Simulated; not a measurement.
# One crystal, many levels of theory: Ge3F2 (fluorine-terminated (110) film, 3 layers)

Aim: the gap of Ge3F2 (fluorine-terminated (110) film, 3 layers) at several levels of theory on one structure, with the time that each takes.

Calculated with an electronic-structure code; density functionals, hybrids and G0W0, plane waves, PAW.

## Step 1: Starting point

The cell holds 10 atoms: 6 Ge and 4 F. Cell: a = 4.001 Å, b = 5.658 Å, c = 36.800 Å, α = 90.0°, β = 90.0°, γ = 90.0°. It derives from Ge. Vacuum lies along c.

As a file:

```cif
data_structure
_symmetry_space_group_name_H-M 'P 1'
_symmetry_Int_Tables_number 1
_cell_length_a 4.0008
_cell_length_b 5.6580
_cell_length_c 36.8000
_cell_angle_alpha 90.000
_cell_angle_beta 90.000
_cell_angle_gamma 90.000
_cell_volume 833.03
loop_
_atom_site_label
_atom_site_type_symbol
_atom_site_fract_x
_atom_site_fract_y
_atom_site_fract_z
_atom_site_occupancy
Ge1 Ge 0.00000 0.00313 0.44585 1
Ge2 Ge 0.00000 0.74938 0.50000 1
Ge3 Ge 0.50000 0.50062 0.50000 1
Ge4 Ge 0.50000 0.24687 0.44585 1
Ge5 Ge 0.00000 0.00313 0.55415 1
Ge6 Ge 0.50000 0.24687 0.55415 1
F7 F 0.00000 0.81891 0.40791 1
F8 F 0.50000 0.43109 0.40791 1
F9 F 0.00000 0.81891 0.59209 1
F10 F 0.50000 0.43109 0.59209 1
```

The structure was relaxed with PBEsol (ions only). The runs that relaxed it are not among those shown. The Coulomb interaction is cut off across the vacuum.

The logs state that the PAW files were generated under PBE.

## Step 2: PBEsol on the 6×4×1 mesh

Levels along a band path and on the mesh show where this functional puts the band edges.

This step: DFT, PBEsol, plane waves, PAW; PAW set soft_1.

Input file input.yaml:

```yaml
crystal:
  lattice:
    - [4.000810168, 0.0, 0.0]
    - [0.0, 5.658, 0.0]
    - [0.0, 0.0, 36.8]
  atoms:
    - { symbol: Ge, position: [0.0, 0.0031341128, 0.4458517281] }
    - { symbol: Ge, position: [0.0, 0.7493803981, 0.5] }
    - { symbol: Ge, position: [0.5, 0.5006196019, 0.5] }
    - { symbol: Ge, position: [0.5, 0.2468658872, 0.4458517281] }
    - { symbol: Ge, position: [0.0, 0.0031341128, 0.5541482719] }
    - { symbol: Ge, position: [0.5, 0.2468658872, 0.5541482719] }
    - { symbol: F, position: [0.0, 0.8189139309, 0.4079086255] }
    - { symbol: F, position: [0.5, 0.4310860691, 0.4079086255] }
    - { symbol: F, position: [0.0, 0.8189139309, 0.5920913745] }
    - { symbol: F, position: [0.5, 0.4310860691, 0.5920913745] }
  periodic: [true, true, false]
kpoints:
  mp_grid: { grid: [6, 4, 1] }
  band_path:
    path: [[0, 0, 0], [0.5, 0, 0], [0.5, 0.5, 0], [0, 0.5, 0], [0, 0, 0]]
    npoints: 10
hamiltonian:
  xc: pbesol
  pseudopotentials: { kind: paw, paw: { folder: soft_1 }, xc_functional: pbe }
scf:
  occupations: { method: fermi_dirac, width: 0.02 }
  n_extra_bands: 7
output:
  eigenvalues: true
  forces: true
  stress: true
  write_density: true
  write_potential: true
  elf: true
  volumetric_format: npy
```

Started as:

```bash
$ dft run input.yaml --threads 3 --pin off --max-ram 92160MiB --backend cuda --events-out ev --progress --plain --runs-dir out --devices 1 --max-vram 13GiB
```

Numbers of over 12 decimals in the logs are rounded to 6 here.

Log:

```text
scf.n_extra_bands = 7 over 56 filled bands (N_el = 112.0): the run solves 63 bands
GPUs: using 1 of 1 available (devices: 1).
Engine: dft, x86_64-unknown-linux-gnu
Pseudopotentials: kind: paw
Pseudopotential: Ge, paw, valence charge 14, recommended cutoff 420 eV (normal), soft_1/Ge.paw
Pseudopotential: F, paw, valence charge 7, recommended cutoff 420 eV (normal), soft_1/F.paw
Functional definition: PBEsol
  exchange = pbesol_x
  correlation = pbesol_c
device memory: the entry about to start is reckoned to put 6.9 GiB on a device that reports 37.5 GiB free (of which the cap on the GPU budget leaves the run 13.0 GiB)
GPU FFT provider: cuFFT
GPU libraries: cuBLAS 13.8.2, cuFFT 12.4.0, cuSOLVER 12.3.4
Crystal: 10 atoms, lattice volume = 833.026 Å³
Basis set: ecut = 420 eV, 16365 PW (Γ), exchange–correlation on 54×80×500 points (8 copies of the dense FFT grid, shifted against one another)
Bands: 63, of which v1, the nominal top of the filled ones, is band 56 counted from 1 (55 counted from 0)
Symmetry: 8 space group operations
Space group: Pmma (ITA 51), of the structure as read, at distance tolerance 9.4e-5 Å
k-points: 12 of 24
Non-local potential: Ge, projectors of the file, l = 0: 2, l = 1: 2, l = 2: 3, l = 3: 1
Non-local potential: F, projectors of the file, l = 0: 2, l = 1: 2, l = 2: 1
PAW form: soft (Blöchl's): semilocal exchange-correlation on the pseudo side does not see the compensation charge
PAW frozen core: Ge, regenerated for the run's functional, and the local potential with it (the file was generated under x = pbe(κ = 0.804, μ = 0.219515), c = pbe(β = 0.066725))
PAW frozen core: F, regenerated for the run's functional, and the local potential with it (the file was generated under x = pbe(κ = 0.804, μ = 0.219515), c = pbe(β = 0.066725))
PAW one-centre angular grid: Ge, 590 points (default); XC on 64 Gauss nodes
PAW one-centre angular grid: F, 110 points (default); XC on 64 Gauss nodes
Initial density: superposition of atomic densities (neutral atoms: chi_scale 0, normalization atom)
Initial wavefunctions: pseudopotential atomic-orbital guess
GPU buffer pool allocated for 270000 grid points (all kernels)
GPU transforms: local potential and band sums: pruned to the plane-wave sphere, on 27×40×250
Functional: x = pbesol(κ = 0.804, μ = 0.123457), c = pbesol(β = 0.046)
SCF iter   1: F=—  HF=-28724.861541 eV  |F-HF|=—  |Δ(HF+E_count)|=         —  Δρ=3.64e-2  dr2=1.10e1  ethr=3.10e-3  ⟨swp⟩=10.0  Hψ=3842  notcnv=0
preconditioner: auto → Resta (q_TF=auto, 1.953 Å⁻¹)  ε∞=1.5  [insulator: Δε(μ)=0.505 eV  Ē_g=20.120 eV  σ=0.020 eV  W_gap=1.00  n_scr=98 (ndim 8)  ℏωp=13.6 eV  f_vac=0.752  D(μ)=0.00/eV (n_scr^D=0)  ε∞_Penn≈1.5  vacuum switching on, ρ_ref=2.9e-2 e/Å³]
SCF iter   2: F=—  HF=-28723.148155 eV  |F-HF|=—  |Δ(HF+E_count)|=    1.71e0  Δρ=3.04e-2  dr2=5.59e0  ethr=3.10e-3  ⟨swp⟩=4.8  Hψ=1563  notcnv=0  defer=22
SCF iter   3: F=—  HF=-28722.191095 eV  |F-HF|=—  |Δ(HF+E_count)|=   9.57e-1  Δρ=9.39e-3  dr2=6.50e-1  ethr=3.10e-3  ⟨swp⟩=3.6  Hψ=1400  notcnv=0  defer=24
SCF iter   4: F=—  HF=-28722.101665 eV  |F-HF|=—  |Δ(HF+E_count)|=   8.94e-2  Δρ=3.00e-3  dr2=1.07e-1  ethr=5.81e-4  ⟨swp⟩=3.9  Hψ=1388  notcnv=0  defer=22
SCF iter   5: F=—  HF=-28722.086529 eV  |F-HF|=—  |Δ(HF+E_count)|=   1.51e-2  Δρ=1.04e-3  dr2=1.19e-2  ethr=9.58e-5  ⟨swp⟩=3.9  Hψ=1179  notcnv=0  defer=22
SCF iter   6: F=—  HF=-28722.084508 eV  |F-HF|=—  |Δ(HF+E_count)|=   2.02e-3  Δρ=2.44e-4  dr2=3.60e-4  ethr=1.06e-5  ⟨swp⟩=3.1  Hψ=1307  notcnv=0  defer=22
SCF iter   7: F=—  HF=-28722.084471 eV  |F-HF|=—  |Δ(HF+E_count)|=   3.67e-5  Δρ=9.79e-5  dr2=9.09e-5  ethr=3.21e-7  ⟨swp⟩=3.2  Hψ=1350  notcnv=0  defer=22
SCF iter   8: F=—  HF=-28722.084811 eV  |F-HF|=—  |Δ(HF+E_count)|=   3.40e-4  Δρ=1.30e-5  dr2=1.55e-6  ethr=8.12e-8  ⟨swp⟩=2.4  Hψ=981  notcnv=0  defer=22
SCF iter   9: F=-28722.084811 eV  HF=-28722.084811 eV  |F-HF|=2.16e-8  |Δ(HF+E_count)|=   9.76e-8  Δρ=2.95e-6  dr2=3.20e-8  ethr=8.93e-11  ⟨swp⟩=23.2  Hψ=9430  notcnv=0
SCF 1 converged in 9 iterations: F = -28722.084811 eV  dr2 = 3.20e-8
  Residual-converged pass: ⟨swp⟩=1.2  Hψ=825  notcnv=0  max |occ|·‖R‖ = 7.0e-9 eV (tolerance 1.0e-8 eV)  dr2=3.20e-8  dr2_onsite=1.04e-8  max |Δocc| = 9.8e-18
[...]
device memory: the entry about to start is reckoned to put 5.1 GiB on a device that reports 42.5 GiB free (of which the cap on the GPU budget leaves the run 13.0 GiB)
NSCF: frozen V_eff on 41 k-points
WARN: The output density's exchange-correlation potential varies sharply where the density is thin. Do not read a vacuum level from v_tot or v_xc, or from such a field of the output density. On a cell that repeats whose density bears no net charge and no dipole along the vacuum's axis use v_es (v_loc + v_h of the components); under efield.dipole_correction with no amplitude use v_es + v_field, which holds any externa [...]
SCF converged after 9 iterations
Free energy (F): -28722.084811 eV
Harris-Foulkes:  -28722.084811 eV  (|F-HF|=2.16e-8)
Internal energy: -28722.084811 eV  (E = F + TS)
E sigma→0 (E₀):  -28722.084811 eV
Entropy (-TS):   -0.000000 eV (-0.000 meV/atom)
Fermi energy:    -6.493201 eV
--- Per-component energies (eV) ---
  E_band       = -2656.137538
  E_kinetic    = 1341.990028
  E_local      = -348733.576463  (includes V_loc(G=0)·N_el)
  E_nonlocal   = 1672.262980
  E_hartree    = 172945.038004
  E_xc         = -725.719404
  E_vxc        = -776.898741  (∫ρ·V_xc dr)
  E_paw        = -12632.062420  (= ΣΔE_a)
  E_vpaw       = -2049.996558  (= ΣTr[D̂ρ^β])
  E_aug_tail   = 0.002904  (compensation charges beyond the density's cutoff)
  E_ewald      = 157404.302163
  E_core_change = 5.677397  (= ΣΔE_core)
  E_smearing   = -0.000000  (= −TS)
  E_closure    = 0.000000  (closes the sum)
  Σ components = -28722.084811   (vs F -28722.084811, Δ=0.00e0)
--- Forces (eV/Å), atoms counted from 1 ---
  atom   1  Ge    -0.00000000    -0.00434100     0.00051869
  atom   2  Ge    -0.00000000     0.00358689    -0.00000000
  atom   3  Ge     0.00000000    -0.00358689     0.00000000
  atom   4  Ge     0.00000000     0.00434100     0.00051869
  atom   5  Ge    -0.00000000    -0.00434100    -0.00051869
  atom   6  Ge     0.00000000     0.00434100    -0.00051869
  atom   7  F     -0.00000000    -0.00054717    -0.00165421
  atom   8  F      0.00000000     0.00054717    -0.00165421
  atom   9  F     -0.00000000    -0.00054717     0.00165421
  atom  10  F      0.00000000     0.00054717     0.00165421
  max |Σ_I F_I| component: 1.08e-19 eV/Å
--- 2D stress c σ (N/m, compression-positive) ---
        2.468215      -0.000000       0.000000
       -0.000000       0.641517       0.000000
        0.000000       0.000000       0.000000
  P = ½ c Tr σ = 1.5549 N/m
--- Band table (eV; the first three rows and the last of 12) ---
  k-point 0: bands = [... 52 lower, -8.9410, -8.5661, -7.5463, -6.7891, -5.8454, -5.5659, -5.0100, -4.6423, ... 3 higher]
  k-point 1: bands = [... 52 lower, -8.7417, -8.3139, -7.5073, -7.2605, -6.1759, -5.2364, -5.2256, -4.3365, ... 3 higher]
  k-point 2: bands = [... 52 lower, -8.3532, -7.8685, -7.6219, -7.4681, -6.1743, -5.5424, -5.0362, -4.1344, ... 3 higher]
  k-point 11: bands = [... 52 lower, -8.8097, -8.8097, -8.7033, -8.7033, -5.2587, -5.2587, -3.3545, -3.3545, ... 3 higher]
```

It took 10 s on 1 × NVIDIA H100 80GB HBM3 (shared by 6 runs) with 3 threads of AMD EPYC 7R13 (Zen 3), shared host; peak memory 1.4 GiB.

This step gave:

| Property | Result |
| --- | --- |
| filled bands | 56 |
| gap | 0.5809 eV |
| valence top at | Γ |
| conduction bottom at | k = (0.000, 0.350, 0.000) |
| least direct gap | 0.9390 eV |
| cell height | 36.8 Å |
| thickness between outer atoms | 6.778 Å |
| ionisation potential (top face) | 6.789 eV |
| electron affinity (top face) | 6.208 eV |

Over mesh and path the gap is 0.581 eV, from k = Γ to k = (0.000, 0.350, 0.000). The least direct gap found is 0.939 eV, at k = (0.000, 0.100, 0.000). The program's warnings for this run: xc potential rough in thin density.

## Step 3: PBEsol+SOC on the 6×4×1 mesh

This run has two-component orbitals with spin-orbit coupling.

This step: DFT, PBEsol with spin-orbit coupling, plane waves, PAW; PAW set soft_1.

input.yaml: that of step 2 with these lines changed.

```diff
@@ -20,10 +20,19 @@
   band_path:
-    path: [[0, 0, 0], [0.5, 0, 0], [0.5, 0.5, 0], [0, 0.5, 0], [0, 0, 0]]
-    npoints: 10
+    path:
+      - [0.0, 0.0, 0.0]
+      - [0.5, 0.0, 0.0]
+      - [0.5, 0.5, 0.0]
+      - [0.0, 0.5, 0.0]
+      - [0.0, 0.35, 0.0]
+      - [0.0, 0.1, 0.0]
+    npoints: 1
 hamiltonian:
   xc: pbesol
-  pseudopotentials: { kind: paw, paw: { folder: soft_1 }, xc_functional: pbe }
+  pseudopotentials: { kind: paw_fr, paw: { folder: soft_1 }, xc_functional: pbe }
 scf:
   occupations: { method: fermi_dirac, width: 0.02 }
-  n_extra_bands: 7
+  n_extra_bands: 14
+magnetization:
+  noncollinear: true
+  spin_orbit: true
 output:
```

Log:

```text
[...]
GPUs: using 1 of 1 available (devices: 1).
[...]
non-collinear run that drives no moment, with spin-orbit: no starting moment large enough to seed its density (crystal.atoms[].spin), no starting occupations that ask for one, no magnetisation constraint and no magnetic field, so the semilocal B_xc is pinned to zero
[...]
GPU FFT provider: cuFFT
GPU libraries: cuBLAS 13.8.2, cuFFT 12.4.0, cuSOLVER 12.3.4
Crystal: 10 atoms, lattice volume = 833.026 Å³
Basis set: ecut = 420 eV, 16365 PW (Γ), exchange–correlation on 54×80×500 points (8 copies of the dense FFT grid, shifted against one another)
Bands: 126, of which v1, the nominal top of the filled ones, is band 112 counted from 1 (111 counted from 0)
Symmetry: 8 space group operations + 8 with time reversal
[...]
k-points: 12 of 24
[...]
atom   6  Ge     0.00000000     0.00376049    -0.00151993
  atom   7  F     -0.00000000    -0.00006652    -0.00102125
  atom   8  F      0.00000000     0.00006652    -0.00102125
  atom   9  F     -0.00000000    -0.00006652     0.00102125
  atom  10  F      0.00000000     0.00006652     0.00102125
  max |Σ_I F_I| component: 8.67e-19 eV/Å
--- 2D stress c σ (N/m, compression-positive) ---
        2.452804      -0.000000       0.000000
       -0.000000       0.629640       0.000000
        0.000000       0.000000       0.000000
  P = ½ c Tr σ = 1.5412 N/m
--- Band table (eV; the first three rows and the last of 12) ---
  k-point 0: bands = [... 108 lower, -7.5468, -7.5468, -6.7887, -6.7887, -5.8429, -5.8429, -5.5649, -5.5649, ... 10 higher]
  k-point 1: bands = [... 108 lower, -7.5058, -7.5058, -7.2594, -7.2594, -6.1742, -6.1742, -5.2416, -5.2416, ... 10 higher]
  k-point 2: bands = [... 108 lower, -7.6376, -7.6376, -7.4523, -7.4523, -6.1734, -6.1734, -5.5417, -5.5417, ... 10 higher]
  k-point 11: bands = [... 108 lower, -8.6862, -8.6862, -8.6862, -8.6862, -5.2581, -5.2581, -5.2581, -5.2581, ... 10 higher]
[key lines of the parts left out:]
SCF converged after 9 iterations
Magnetization: |M| = 0.0000 μB,  M = (+0.0000, +0.0000, +0.0000) μB
Free energy (F): -28722.656268 eV
Fermi energy:    -6.492292 eV
```

The job ended after 12 s (1 × NVIDIA H100 80GB HBM3 (shared by 6 runs) with 3 threads; peak memory 2.3 GiB).

This step gave:

```
gap                             : 0.5818 eV
valence top at                  : Γ
conduction bottom at            : k = (0.000, 0.350, 0.000)
least direct gap                : 0.9409 eV
cell height                     : 36.8 Å
thickness between outer atoms   : 6.778 Å
ionisation potential (top face) : 6.789 eV
electron affinity (top face)    : 6.207 eV
```

Over mesh and listed points the gap is 0.582 eV, from k = Γ to k = (0.000, 0.350, 0.000). The least direct gap found is 0.941 eV, at k = (0.000, 0.100, 0.000). PBEsol+SOC against PBEsol: 0.582 − 0.581 = +0.001 eV, with the same mesh, set of files (read in its fully relativistic form for the spin-orbit run) and cutoff, and both edges at the same k points. The spin-orbit run sees mesh and listed points alone, so its gap is an upper bound: the coupling can move an edge off these points, and the change over the zone, its sign included where it is small, is not known. The program's warnings for this run: xc potential rough in thin density.

## Step 4: HSE06 on the 6×4×1 mesh

HSE06 mixes in a quarter of exact exchange at short range.

This step: DFT, HSE06, plane waves, PAW; PAW set soft_1.

input.yaml: that of step 3 with these lines changed.

```diff
@@ -29,17 +29,8 @@
 hamiltonian:
-  xc: pbesol
-  pseudopotentials: { kind: paw_fr, paw: { folder: soft_1 }, xc_functional: pbe }
+  xc: hse06
+  pseudopotentials: { kind: paw, paw: { folder: soft_1 } }
 scf:
-  occupations: { method: fermi_dirac, width: 0.02 }
-  n_extra_bands: 14
-magnetization:
-  noncollinear: true
-  spin_orbit: true
+  occupations: { method: fixed }
+  n_extra_bands: 7
 output:
   eigenvalues: true
-  forces: true
-  stress: true
-  write_density: true
-  write_potential: true
-  elf: true
-  volumetric_format: npy
```

Log:

```text
[...]
GPUs: using 1 of 1 available (devices: 1).
[...]
davidson cushion auto → on  (no smearing: the cushion is to keep the highest requested band from converging to the state above it; pin scf.eigensolver.cushion to override)
[...]
GPU FFT provider: cuFFT
GPU libraries: cuBLAS 13.8.2, cuFFT 12.4.0, cuSOLVER 12.3.4
Crystal: 10 atoms, lattice volume = 833.026 Å³
Basis set: ecut = 420 eV, 16365 PW (Γ)
[...]
k-point 0: bands = [... 52 lower, -9.7769, -9.2322, -8.2913, -7.3989, -5.5096, -5.4628, -4.8103, -4.4615, ... 3 higher]
  k-point 1: bands = [... 52 lower, -9.5421, -9.0855, -8.2567, -7.9146, -5.9684, -5.1033, -5.0613, -4.0917, ... 3 higher]
  k-point 2: bands = [... 52 lower, -9.0396, -8.6494, -8.3490, -8.2219, -6.0485, -5.3458, -4.8943, -3.7727, ... 3 higher]
  k-point 11: bands = [... 52 lower, -9.7017, -9.7017, -9.4691, -9.4691, -5.0595, -5.0595, -3.0905, -3.0905, ... 3 higher]
  the weakly bound empty levels are not read free of the cell's end (exact_exchange)
[key lines of the parts left out:]
Free energy (F): -29007.059830 eV
Fermi energy:    -7.398868 eV
```

The job ended after 87 s (1 × NVIDIA H100 80GB HBM3 (shared by 6 runs) with 3 threads; peak memory 2.7 GiB).

Numbers from this step:

- gap: 1.349 eV
- valence top at: Γ
- conduction bottom at: k = (0.000, 0.350, 0.000)
- least direct gap: 1.866 eV
- ionisation potential (top face): 7.399 eV
- electron affinity (top face): 6.050 eV
- exact-exchange fraction: 0.25

Over mesh and listed points the gap is 1.349 eV, from k = Γ to k = (0.000, 0.350, 0.000). The least direct gap found is 1.866 eV, at k = (0.000, 0.100, 0.000). On the 6×4×1 mesh alone the same run gives 1.350 eV, so that mesh misses an edge of HSE06: 1.350 − 1.349 = +0.001 eV. HSE06 against PBEsol: 1.349 − 0.581 = +0.768 eV, with the same mesh, files and cutoff, and both edges at the same k points.

## Step 5: G0W0@PBEsol, 4×4×1 mesh, 1228 empty bands, screening to 75 eV, PAW set soft_1 files

G0W0 replaces the xc potential by a self-energy built once from the orbitals of the start. Levels are corrected in the window of bands that the input names, at points of the mesh.

This step: G0W0 on PBEsol, plane waves, PAW; PAW set soft_1.

input.yaml: that of step 4 with these lines changed.

```diff
@@ -18,19 +18,14 @@
 kpoints:
-  mp_grid: { grid: [6, 4, 1] }
-  band_path:
-    path:
-      - [0.0, 0.0, 0.0]
-      - [0.5, 0.0, 0.0]
-      - [0.5, 0.5, 0.0]
-      - [0.0, 0.5, 0.0]
-      - [0.0, 0.35, 0.0]
-      - [0.0, 0.1, 0.0]
-    npoints: 1
+  mp_grid: { grid: [4, 4, 1] }
 hamiltonian:
-  xc: hse06
-  pseudopotentials: { kind: paw, paw: { folder: soft_1 } }
+  xc: pbesol
+  pseudopotentials: { kind: paw, paw: { folder: soft_1 }, xc_functional: pbe }
 scf:
   occupations: { method: fixed }
-  n_extra_bands: 7
-output:
-  eigenvalues: true
+  convergence: { dr2_threshold: 1.0e-10 }
+gw:
+  n_empty_bands: 1228
+  ecut_chi: 75.0
+  qp_bands: [v3, c3]
+  qp_kpoints: band_edges
+  screening: { model: contour_deformation }
```

Log:

```text
GPUs: using 1 of 1 available (devices: 1).
[...]
GPU FFT provider: cuFFT
GPU libraries: cuBLAS 13.8.2, cuFFT 12.4.0, cuSOLVER 12.3.4
Crystal: 10 atoms, lattice volume = 833.026 Å³
Basis set: ecut = 420 eV, 16365 PW (Γ)
Bands: 68, of which v1, the nominal top of the filled ones, is band 56 counted from 1 (55 counted from 0)
Symmetry: 8 space group operations
[...]
k-points: 9 of 16
[...]
1    55     -7.4967   -18.2139     1.9405   -15.8170  0.6848    -7.9742    -7.9532  root
[...]
8    56     -8.6961   -17.1936     1.8756   -14.9035  0.6816    -9.1271    -9.1106  root
     8    57     -5.2495   -11.3573    -3.3755   -15.2331  0.6990    -4.7237    -4.7492  root
     8    58     -5.2495   -11.3573    -3.3755   -15.2331  0.6990    -4.7237    -4.7492  root
     8    59     -3.3494    -8.0549    -4.0696   -12.5130  0.6878    -2.9461    -2.9610  root
[key lines of the parts left out:]
SCF converged after 12 iterations
Free energy (F): -28721.944605 eV
Fermi energy:    -6.777018 eV
```

Wall time 1.8 min (1 × NVIDIA H100 80GB HBM3 (shared by 6 runs) with 3 threads); peak memory 6.9 GiB; 3.2 min of CPU time.

This step gave:

```
bands summed                                    : 1284
plane waves in the screening matrix             : 1193
G0W0 gap over the corrected points              : 1.380 eV
k of the valence top                            : 0, 0, 0
k of the conduction bottom                      : 0, -0.5, 0
starting gap on the mesh                        : 0.6067 eV
Z at the valence top                            : 0.6987
Z at the conduction bottom                      : 0.7027
least direct G0W0 gap over the corrected points : 1.865 eV
```

Over 5 of 9 irreducible mesh points the G0W0 gap is 1.380 eV, from k = Γ to k = (0.000, -0.500, 0.000). The PBEsol gap of this run on the mesh is 0.607 eV. The two states that bound the G0W0 gap lie that far apart at the start, so the correction of the gap is 1.380 − 0.607 = +0.773 eV.

(Part 1 of 2 ends here.)

[Paths, hosts, dates, memory and timing lines, banners, echoed tables and standing remarks are left out of the program output.]

[Logs are printed without paths, hosts, clocks, repeated set-up lines and the standing remarks that a program may print on its own settings, such as how far it seeks lower states.]

[Runs of the session that timed out or met a known fault of the program may be left out.]

[Cells called generated may have been cut or substituted from an entry of the Crystallography Open Database or the Materials Project.]

[Hosts, paths, dates, database ids (printed as entryN), source tags and the programs' standing remarks are cut or masked in the printed files.]
